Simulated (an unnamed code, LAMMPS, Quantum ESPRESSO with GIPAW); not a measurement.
# Melt-quench, DFT and GIPAW on a model aluminoborosilicate glass, part 3 of 4

LAMMPS, the unnamed code and Quantum ESPRESSO with GIPAW; PBE.

So far: Making the glass; Relaxing the model.

### 3. Electric field gradients

Nuclei with spin above ½ feel the field gradient, which sets the width and offset of their lines. It is a ground-state property, so one SCF run gives it.

This step: DFT, PBE, plane waves, PAW, scalar-relativistic, field gradients; PAW set soft_1, on the relaxed atoms.

Input file input.yaml:

```yaml
crystal:
  lattice:
    - [8.07614413, -0.08881322, 0.06824376]
    - [-0.08881322, 8.07213251, 0.34936473]
    - [0.06824376, 0.34936473, 7.56981872]
  atoms:
    - { symbol: Si, position: [0.29055703, 0.6291106, 0.1471845] }
    - { symbol: Si, position: [0.82464593, 0.91101436, 0.97573172] }
[... 33 atom lines left out ...]
    - { symbol: O, position: [0.27378646, 0.79600689, 0.00684005] }
    - { symbol: O, position: [0.98038644, 0.3844073, 0.87948049] }
    - { symbol: O, position: [0.74997774, 0.12949995, 0.30428217] }
    - { symbol: O, position: [0.41879812, 0.64532671, 0.3113689] }
    - { symbol: O, position: [0.54209474, 0.27172628, 0.14329354] }
    - { symbol: O, position: [0.09879223, 0.5894845, 0.22843776] }
  symmetry: { detect: false }
kpoints:
  mp_grid: { grid: [2, 2, 2] }
scf:
  occupations: { method: fixed }
hamiltonian:
  xc: pbe
  pseudopotentials: { kind: paw, frozen_core: stored, paw: { folder: soft_1 } }
output:
  forces: true
  stress: true
  efg:
    quadrupole_moments_barn: { Al: 0.1466, B: 0.04059, Ca: -0.0408, Na: 0.104, O: -0.02558 }
  write_density: true
  write_potential: true
  elf: true
  volumetric_format: npy
```

Command:

```sh
$ dft run input.yaml --threads 4 --pin off --max-ram 14336MiB --backend cpu --events-out ev --progress --plain --runs-dir out
```

The log of the run:

```text
[... set-up, SCF cycles and energies left out ...]
--- PAW observables at the nuclei: V_zz in 10²¹ V/m², potentials from the cell's mean, atoms counted from 1 ---
  atom   1  Si V_zz =    +2.347606   η = 0.2037   by run symmetry: not_imposed
            electrostatic potential = -1355.132507 V   contact ρ = none
  atom   2  Si V_zz =    -3.012901   η = 0.5096   by run symmetry: not_imposed
            electrostatic potential = -1354.430724 V   contact ρ = none
  atom   3  Al V_zz =    -2.637737   η = 0.9264   by run symmetry: not_imposed   C_q = -9.3502 MHz
            electrostatic potential = -1226.470976 V   contact ρ = none
  atom   4  Al V_zz =    +3.952035   η = 0.6608   by run symmetry: not_imposed   C_q = +14.0091 MHz
            electrostatic potential = -1226.008439 V   contact ρ = none
  atom   5  Al V_zz =    +3.034155   η = 0.2285   by run symmetry: not_imposed   C_q = +10.7554 MHz
            electrostatic potential = -1226.642529 V   contact ρ = none
  atom   6  Al V_zz =    -3.939569   η = 0.9350   by run symmetry: not_imposed   C_q = -13.9649 MHz
            electrostatic potential = -1226.703181 V   contact ρ = none
  atom   7  B  V_zz =    +0.602592   η = 0.9283   by run symmetry: not_imposed   C_q = +0.5914 MHz
            electrostatic potential = -320.023425 V   contact ρ = none
  atom   8  B  V_zz =    +2.340245   η = 0.3333   by run symmetry: not_imposed   C_q = +2.2969 MHz
            electrostatic potential = -321.199391 V   contact ρ = none
  atom   9  B  V_zz =    +2.409505   η = 0.5260   by run symmetry: not_imposed   C_q = +2.3648 MHz
            electrostatic potential = -320.494201 V   contact ρ = none
  atom  10  B  V_zz =    +2.518350   η = 0.0603   by run symmetry: not_imposed   C_q = +2.4717 MHz
            electrostatic potential = -320.923681 V   contact ρ = none
  atom  11  B  V_zz =    +0.803349   η = 0.6056   by run symmetry: not_imposed   C_q = +0.7885 MHz
            electrostatic potential = -320.454264 V   contact ρ = none
  atom  12  B  V_zz =    +2.260752   η = 0.7961   by run symmetry: not_imposed   C_q = +2.2188 MHz
            electrostatic potential = -320.239761 V   contact ρ = none
  atom  13  Ca V_zz =    -2.780632   η = 0.9808   by run symmetry: not_imposed   C_q = +2.7432 MHz
            electrostatic potential = -2212.620615 V   contact ρ = none
  atom  14  Ca V_zz =    -6.180598   η = 0.6891   by run symmetry: not_imposed   C_q = +6.0974 MHz
            electrostatic potential = -2212.721849 V   contact ρ = none
  atom  15  Na V_zz =    -1.392026   η = 0.7824   by run symmetry: not_imposed   C_q = -3.5005 MHz
            electrostatic potential = -976.912398 V   contact ρ = none
  atom  16  Na V_zz =    -2.107544   η = 0.9693   by run symmetry: not_imposed   C_q = -5.2999 MHz
            electrostatic potential = -977.886790 V   contact ρ = none
  atom  17  Na V_zz =    +1.480370   η = 0.8272   by run symmetry: not_imposed   C_q = +3.7227 MHz
            electrostatic potential = -978.075707 V   contact ρ = none
  atom  18  Na V_zz =    -2.169154   η = 0.5440   by run symmetry: not_imposed   C_q = -5.4548 MHz
            electrostatic potential = -977.828622 V   contact ρ = none
  atom  19  O  V_zz =    +8.463726   η = 0.2785   by run symmetry: not_imposed   C_q = -5.2350 MHz
            electrostatic potential = -620.211349 V   contact ρ = none
  atom  20  O  V_zz =    -6.219943   η = 0.7947   by run symmetry: not_imposed   C_q = +3.8472 MHz
            electrostatic potential = -618.738657 V   contact ρ = none
  atom  21  O  V_zz =    -6.789088   η = 0.2381   by run symmetry: not_imposed   C_q = +4.1992 MHz
            electrostatic potential = -620.311936 V   contact ρ = none
  atom  22  O  V_zz =    +8.091389   η = 0.4203   by run symmetry: not_imposed   C_q = -5.0047 MHz
            electrostatic potential = -619.996299 V   contact ρ = none
  atom  23  O  V_zz =    +6.875885   η = 0.8156   by run symmetry: not_imposed   C_q = -4.2529 MHz
            electrostatic potential = -620.002628 V   contact ρ = none
  atom  24  O  V_zz =   +11.139264   η = 0.5603   by run symmetry: not_imposed   C_q = -6.8899 MHz
            electrostatic potential = -619.171720 V   contact ρ = none
  atom  25  O  V_zz =    -6.005425   η = 0.7759   by run symmetry: not_imposed   C_q = +3.7145 MHz
[...]
atom  26  O  V_zz =    +9.077377   η = 0.4973   by run symmetry: not_imposed   C_q = -5.6146 MHz
[...]
atom  27  O  V_zz =    +8.625310   η = 0.8499   by run symmetry: not_imposed   C_q = -5.3349 MHz
[...]
atom  28  O  V_zz =    -3.409232   η = 0.7547   by run symmetry: not_imposed   C_q = +2.1087 MHz
[...]
atom  29  O  V_zz =   +11.076556   η = 0.2945   by run symmetry: not_imposed   C_q = -6.8511 MHz
[...]
atom  30  O  V_zz =   +11.233032   η = 0.1057   by run symmetry: not_imposed   C_q = -6.9479 MHz
[...]
atom  31  O  V_zz =    +9.963407   η = 0.3551   by run symmetry: not_imposed   C_q = -6.1626 MHz
[...]
atom  32  O  V_zz =    -6.435023   η = 0.5593   by run symmetry: not_imposed   C_q = +3.9802 MHz
[...]
atom  33  O  V_zz =    +6.850815   η = 0.1943   by run symmetry: not_imposed   C_q = -4.2374 MHz
[...]
atom  34  O  V_zz =    -6.444891   η = 0.3822   by run symmetry: not_imposed   C_q = +3.9863 MHz
            electrostatic potential = -620.382348 V   contact ρ = none
  atom  35  O  V_zz =    +8.708602   η = 0.4091   by run symmetry: not_imposed   C_q = -5.3865 MHz
            electrostatic potential = -620.900904 V   contact ρ = none
  atom  36  O  V_zz =    +6.913003   η = 0.5347   by run symmetry: not_imposed   C_q = -4.2758 MHz
            electrostatic potential = -619.663011 V   contact ρ = none
  atom  37  O  V_zz =    -2.394786   η = 0.7858   by run symmetry: not_imposed   C_q = +1.4812 MHz
            electrostatic potential = -621.277896 V   contact ρ = none
  atom  38  O  V_zz =    +6.606936   η = 0.6184   by run symmetry: not_imposed   C_q = -4.0865 MHz
            electrostatic potential = -620.267300 V   contact ρ = none
  atom  39  O  V_zz =    +6.867585   η = 0.7279   by run symmetry: not_imposed   C_q = -4.2477 MHz
            electrostatic potential = -619.793435 V   contact ρ = none
  atom  40  O  V_zz =    +8.984253   η = 0.4600   by run symmetry: not_imposed   C_q = -5.5570 MHz
            electrostatic potential = -620.301105 V   contact ρ = none
  atom  41  O  V_zz =   +10.037719   η = 0.4282   by run symmetry: not_imposed   C_q = -6.2085 MHz
            electrostatic potential = -619.229688 V   contact ρ = none
--- Band table (eV; the first three rows and the last of 8) ---
[...]
```

Run time: 23 s. Hardware: 4 threads of Arm Neoverse V2, shared host; peak memory 1.9 GiB.

The largest coupling is 14.0 MHz, on Al4 (Al[4]).

ELF in the bc plane at fractional x = 0.274, with atoms of Si and B and Na and O within 0.2 Å of it. It is the smooth field of the valence electrons, not physical close to the nuclei.

Ten even steps from '_' (0.00) to '@' (0.84), each cell a mean:
```
..**@@@@##@@%%--__==%%@@%%==..--%%@@%%@@@@##::
..==##%%@@@@##::____::==++::__::**@@@@@@%%++..
__..--**####--__--==::__________--**####++::__
____..::::..__::**++**--__________::::::..____
______________==**--++**..____________________
______________::******++..__________......____
__________..____..====::________::==****++--..
______....::::..______________..==##@@@@%%##==
..____..--------::____________::++%%@@@@@@@@**
::____::==----==--::__________..++%%@@##%%@@##
..____::::____::--::____________--##@@%%%%@@**
______::--::::----::________..__..==%%@@%%##--
______::**%%@@%%##==______..::..__..==**++--..
______::##@@%%%%@@**..____::----::........____
______::%%@@++**@@%%::__..::------..__________
..____..**@@####@@**..__..::::----..________..
..______::**%%%%**::__..........::::....__....
....::::::::====::..--++==::::::--++++==::....
__--**####**==::::++##%%%%==..--##@@%%%%##--__
..##@@@@%%@@##----##@@@@@@**::++@@@@##@@@@**..
..%%@@%%++%%%%--::##@@@@@@**::++@@%%==##@@%%..
```
Columns run along b (8.1 Å), rows up along c (7.6 Å). Atoms in or near the plane, at fractional coordinates: Si at (0.63, 0.15), B at (0.26, 0.47), Na at (0.41, 0.77), O at (0.18, 0.00), O at (0.29, 0.29), O at (0.80, 0.01).

Valence density in the bc plane at fractional x = 0.274, with atoms of Si and B and Na and O within 0.2 Å of it. It is the smooth field of the valence electrons, not physical close to the nuclei.

Values in e/Å³, 11 rows by 16 columns, each cell a mean:
```
 0  0  2  3  1  0  0  0  0  0  0  1  3  2  1  0
 0  0  0  0  0  1  4  1  0  0  0  0  0  0  0  0
 0  0  0  0  0  2 14  7  0  0  0  0  0  0  0  0
 0  0  0  0  0  0  1  1  0  0  0  0  0  0  0  0
 0  0  0  0  1  0  0  0  0  0  0  0  1  3  2  0
 0  0  0  0  1  0  0  0  0  0  0  0  1  4  2  0
 0  0  0  1  2  1  0  0  0  0  0  0  0  0  0  0
 0  0  0  1  6  4  1  0  0  0  0  0  0  0  0  0
 0  0  0  1  2  2  0  0  0  0  0  0  0  0  0  0
 0  0  1  1  0  0  0  1  1  0  0  1  1  1  0  0
 0  1  4  4  1  0  1  1  1  0  0  1  5  4  1  0
```
Columns run along b (8.1 Å), rows up along c (7.6 Å). Atoms in or near the plane, at fractional coordinates: Si at (0.63, 0.15), B at (0.26, 0.47), Na at (0.41, 0.77), O at (0.18, 0.00), O at (0.29, 0.29), O at (0.80, 0.01).

### 4. Ground state in pw.x

The magnetic response is built on the occupied wave functions of its own program, converged tightly since errors pass straight into the currents. One k-point at (¼, ¼, ¼) stands for the zone, which converges faster than Γ at the same cost.

A patched development version of Quantum ESPRESSO. The PAW files were made with ld1.x from the pslibrary 1.0.0 recipes, with GIPAW reconstruction switched on.

Input file scf.in:

```
&control
  calculation = 'scf'
  prefix = 'x'
  outdir = './tmp/'
  pseudo_dir = './'
/
&system
  ibrav = 0
  nat = 41
  ntyp = 6
  ecutwfc = 70
  ecutrho = 420
  nbnd = 116
  nosym = .true.
/
&electrons
  conv_thr = 1.0d-09
  mixing_beta = 0.7
  electron_maxstep = 100
/
ATOMIC_SPECIES
  Si 28.085 Si.pbe-n-kjpaw_psl.1.0.0-gipaw.UPF
  Al 26.982 Al.pbe-n-kjpaw_psl.1.0.0-gipaw.UPF
  B 10.810 B.pbe-n-kjpaw_psl.1.0.0-gipaw.UPF
  Ca 40.078 Ca.pbe-spn-kjpaw_psl.1.0.0-gipaw.UPF
  Na 22.990 Na.pbe-spn-kjpaw_psl.1.0.0-gipaw.UPF
  O 15.999 O.pbe-n-kjpaw_psl.1.0.0-gipaw.UPF
CELL_PARAMETERS angstrom
  8.07614413 -0.08881322 0.06824376
  -0.08881322 8.07213251 0.34936473
  0.06824376 0.34936473 7.56981872
ATOMIC_POSITIONS crystal
  Si 0.29055703 0.62911060 0.14718450
  Si 0.82464593 0.91101436 0.97573172
  Al 0.43407167 0.83409621 0.41539948
  Al 0.19581148 0.98860454 0.05916401
  Al 0.77882915 0.01631721 0.50696790
  Al 0.96917359 0.22044111 0.74696604
  B 0.36633843 0.29583285 0.12217832
  B 0.26394236 0.25840369 0.47374706
  B 0.93157841 0.62613320 0.20310785
  B 0.10181882 0.91035725 0.43795109
  B 0.60832829 0.10333610 0.18780211
  B 0.65934614 0.73046954 0.69307545
  Ca 0.99582764 0.28629746 0.18425475
  Ca 0.61830934 0.39974850 0.43138776
  Na 1.04642711 0.69236594 0.75075249
  Na 0.50420471 0.09322778 0.79299287
  Na 0.69859146 0.46138182 0.95204005
  Na 0.28426128 0.40645927 0.77296985
  O 0.29013505 0.18367593 -0.00060985
  O 0.00124833 1.01903434 0.90972055
  O 0.61893953 0.57453923 0.67305856
  O 0.10743203 0.24478666 0.55778554
  O 0.95127021 0.88697111 0.52646371
  O 0.88657494 0.78367277 0.13729832
  O 0.60471403 0.86454029 0.57209760
  O 0.35027524 0.47501775 0.03729793
  O 0.10912621 0.99223073 0.27110312
  O 0.77668989 0.16869218 0.65727989
  O 0.76172701 0.78077993 0.83033818
  O 0.26334615 0.29040509 0.28914032
  O 0.68267217 0.03814393 0.01770082
  O 0.40466912 0.25686695 0.56732682
  O 0.23923306 0.84491981 0.52447204
  O 0.82075297 0.50200629 0.24100280
  O 0.48175850 0.99045994 0.25605343
  O 0.27378646 0.79600689 0.00684005
  O 0.98038644 0.38440730 0.87948049
  O 0.74997774 0.12949995 0.30428217
  O 0.41879812 0.64532671 0.31136890
  O 0.54209474 0.27172628 0.14329354
  O 0.09879223 0.58948450 0.22843776
K_POINTS crystal
  1
  0.25 0.25 0.25 1
```

Command:

```sh
$ mpirun -np 4 pw.x -in scf.in > scf.out
```

The log of the run:

```text
bravais-lattice index     =            0
     lattice parameter (alat)  =      15.2632  a.u.
     unit-cell volume          =    3322.8942 (a.u.)^3
     number of atoms/cell      =           41
     number of atomic types    =            6
     number of electrons       =       232.00
     number of Kohn-Sham states=          116
     kinetic-energy cutoff     =      70.0000  Ry
     charge density cutoff     =     420.0000  Ry
     scf convergence threshold =      1.0E-09
     mixing beta               =       0.7000
     number of iterations used =            8  plain     mixing
     Exchange-correlation= SLA-PW-PBX-PBC
                           (   1   4   3   4   0   0   0)
[...]
Si                4.00    28.08500     Si( 1.00)
     Al                3.00    26.98200     Al( 1.00)
     B                 3.00    10.81000     B ( 1.00)
     Ca               10.00    40.07800     Ca( 1.00)
     Na                9.00    22.99000     Na( 1.00)
     O                 6.00    15.99900     O ( 1.00)

     No symmetry found
[...]
number of k points=     1
[...]
Dense  grid:   483123 G-vectors     FFT dimensions: ( 100, 100,  96)

     Smooth grid:   262899 G-vectors     FFT dimensions: (  81,  81,  80)

     Check: negative core charge=   -0.000001

     Initial potential from superposition of free atoms

     starting charge     231.9531, renormalised to     232.0000
     Starting wfcs are  176 randomized atomic wfcs

     Self-consistent Calculation

     iteration #  1     ecut=    70.00 Ry     beta= 0.70
     Davidson diagonalization with overlap
     ethr =  1.00E-02,  avg # of iterations =  2.0

     negative rho (up, down):  1.639E-06 0.000E+00

     total energy              =   -1980.83629364 Ry
     estimated scf accuracy    <      10.37696776 Ry

     iteration #  2     ecut=    70.00 Ry     beta= 0.70
     Davidson diagonalization with overlap
     ethr =  4.47E-03,  avg # of iterations =  6.0

     negative rho (up, down):  6.631E-05 0.000E+00

     total energy              =   -1985.81798443 Ry
     estimated scf accuracy    <       4.80005067 Ry

     iteration #  3     ecut=    70.00 Ry     beta= 0.70
     Davidson diagonalization with overlap
     ethr =  2.07E-03,  avg # of iterations =  5.0

     negative rho (up, down):  6.696E-05 0.000E+00

     total energy              =   -1985.89885153 Ry
     estimated scf accuracy    <       1.12649394 Ry

     iteration #  4     ecut=    70.00 Ry     beta= 0.70
     Davidson diagonalization with overlap
     ethr =  4.86E-04,  avg # of iterations =  7.0

     negative rho (up, down):  4.976E-05 0.000E+00

     total energy              =   -1986.80247173 Ry
     estimated scf accuracy    <       0.37098195 Ry

     iteration #  5     ecut=    70.00 Ry     beta= 0.70
     Davidson diagonalization with overlap
     ethr =  1.60E-04,  avg # of iterations =  6.0

     negative rho (up, down):  1.089E-05 0.000E+00

     total energy              =   -1986.91412258 Ry
     estimated scf accuracy    <       0.05778923 Ry

     iteration #  6     ecut=    70.00 Ry     beta= 0.70
     Davidson diagonalization with overlap
     ethr =  2.49E-05,  avg # of iterations =  7.0

     negative rho (up, down):  2.359E-05 0.000E+00

     total energy              =   -1986.95113279 Ry
     estimated scf accuracy    <       0.06528607 Ry

[...]
total energy              =   -1986.95036232 Ry
[...]
iteration # 23     ecut=    70.00 Ry     beta= 0.70
     Davidson diagonalization with overlap
     ethr =  1.78E-11,  avg # of iterations =  5.0

     negative rho (up, down):  8.242E-05 0.000E+00

     total energy              =   -1986.95036233 Ry
     estimated scf accuracy    <       0.00000001 Ry

     iteration # 24     ecut=    70.00 Ry     beta= 0.70
     Davidson diagonalization with overlap
     ethr =  6.39E-12,  avg # of iterations =  9.0

     negative rho (up, down):  8.243E-05 0.000E+00

     total energy              =   -1986.95036234 Ry
     estimated scf accuracy    <          7.7E-09 Ry

     iteration # 25     ecut=    70.00 Ry     beta= 0.70
     Davidson diagonalization with overlap
     ethr =  3.32E-12,  avg # of iterations =  5.0

     negative rho (up, down):  8.243E-05 0.000E+00

     End of self-consistent calculation
     [one-electron energies left out]

!    total energy              =   -1986.95036234 Ry
     total all-electron energy =    -10888.143427 Ry
     estimated scf accuracy    <          7.6E-10 Ry

     The total energy is the sum of the following terms:
     one-electron contribution =    -737.90377690 Ry
     hartree contribution      =     496.75360273 Ry
     xc contribution           =    -298.72090977 Ry
     ewald contribution        =    -805.07088206 Ry
     one-center paw contrib.   =    -642.00839634 Ry

     convergence has been achieved in  25 iterations
[...]
JOB DONE.
```

[end of part 3 of 4]

[Banner, clock, file and message-heading lines were taken out of the pw.x and gipaw.x logs.]

[Logs are printed without paths, hosts, clocks, repeated set-up lines and the standing remarks that a program may print on its own settings, such as how far it seeks lower states.]

[Hosts, paths, dates, database ids (printed as entryN), source tags and the programs' standing remarks are cut or masked in the printed files.]

[Where a shifted k mesh is named, it is that of the shielding runs; field gradients and relaxations by the unnamed code can have run on the unshifted mesh.]

[This study's Quantum ESPRESSO runs used a patched development version (8.0dev).]
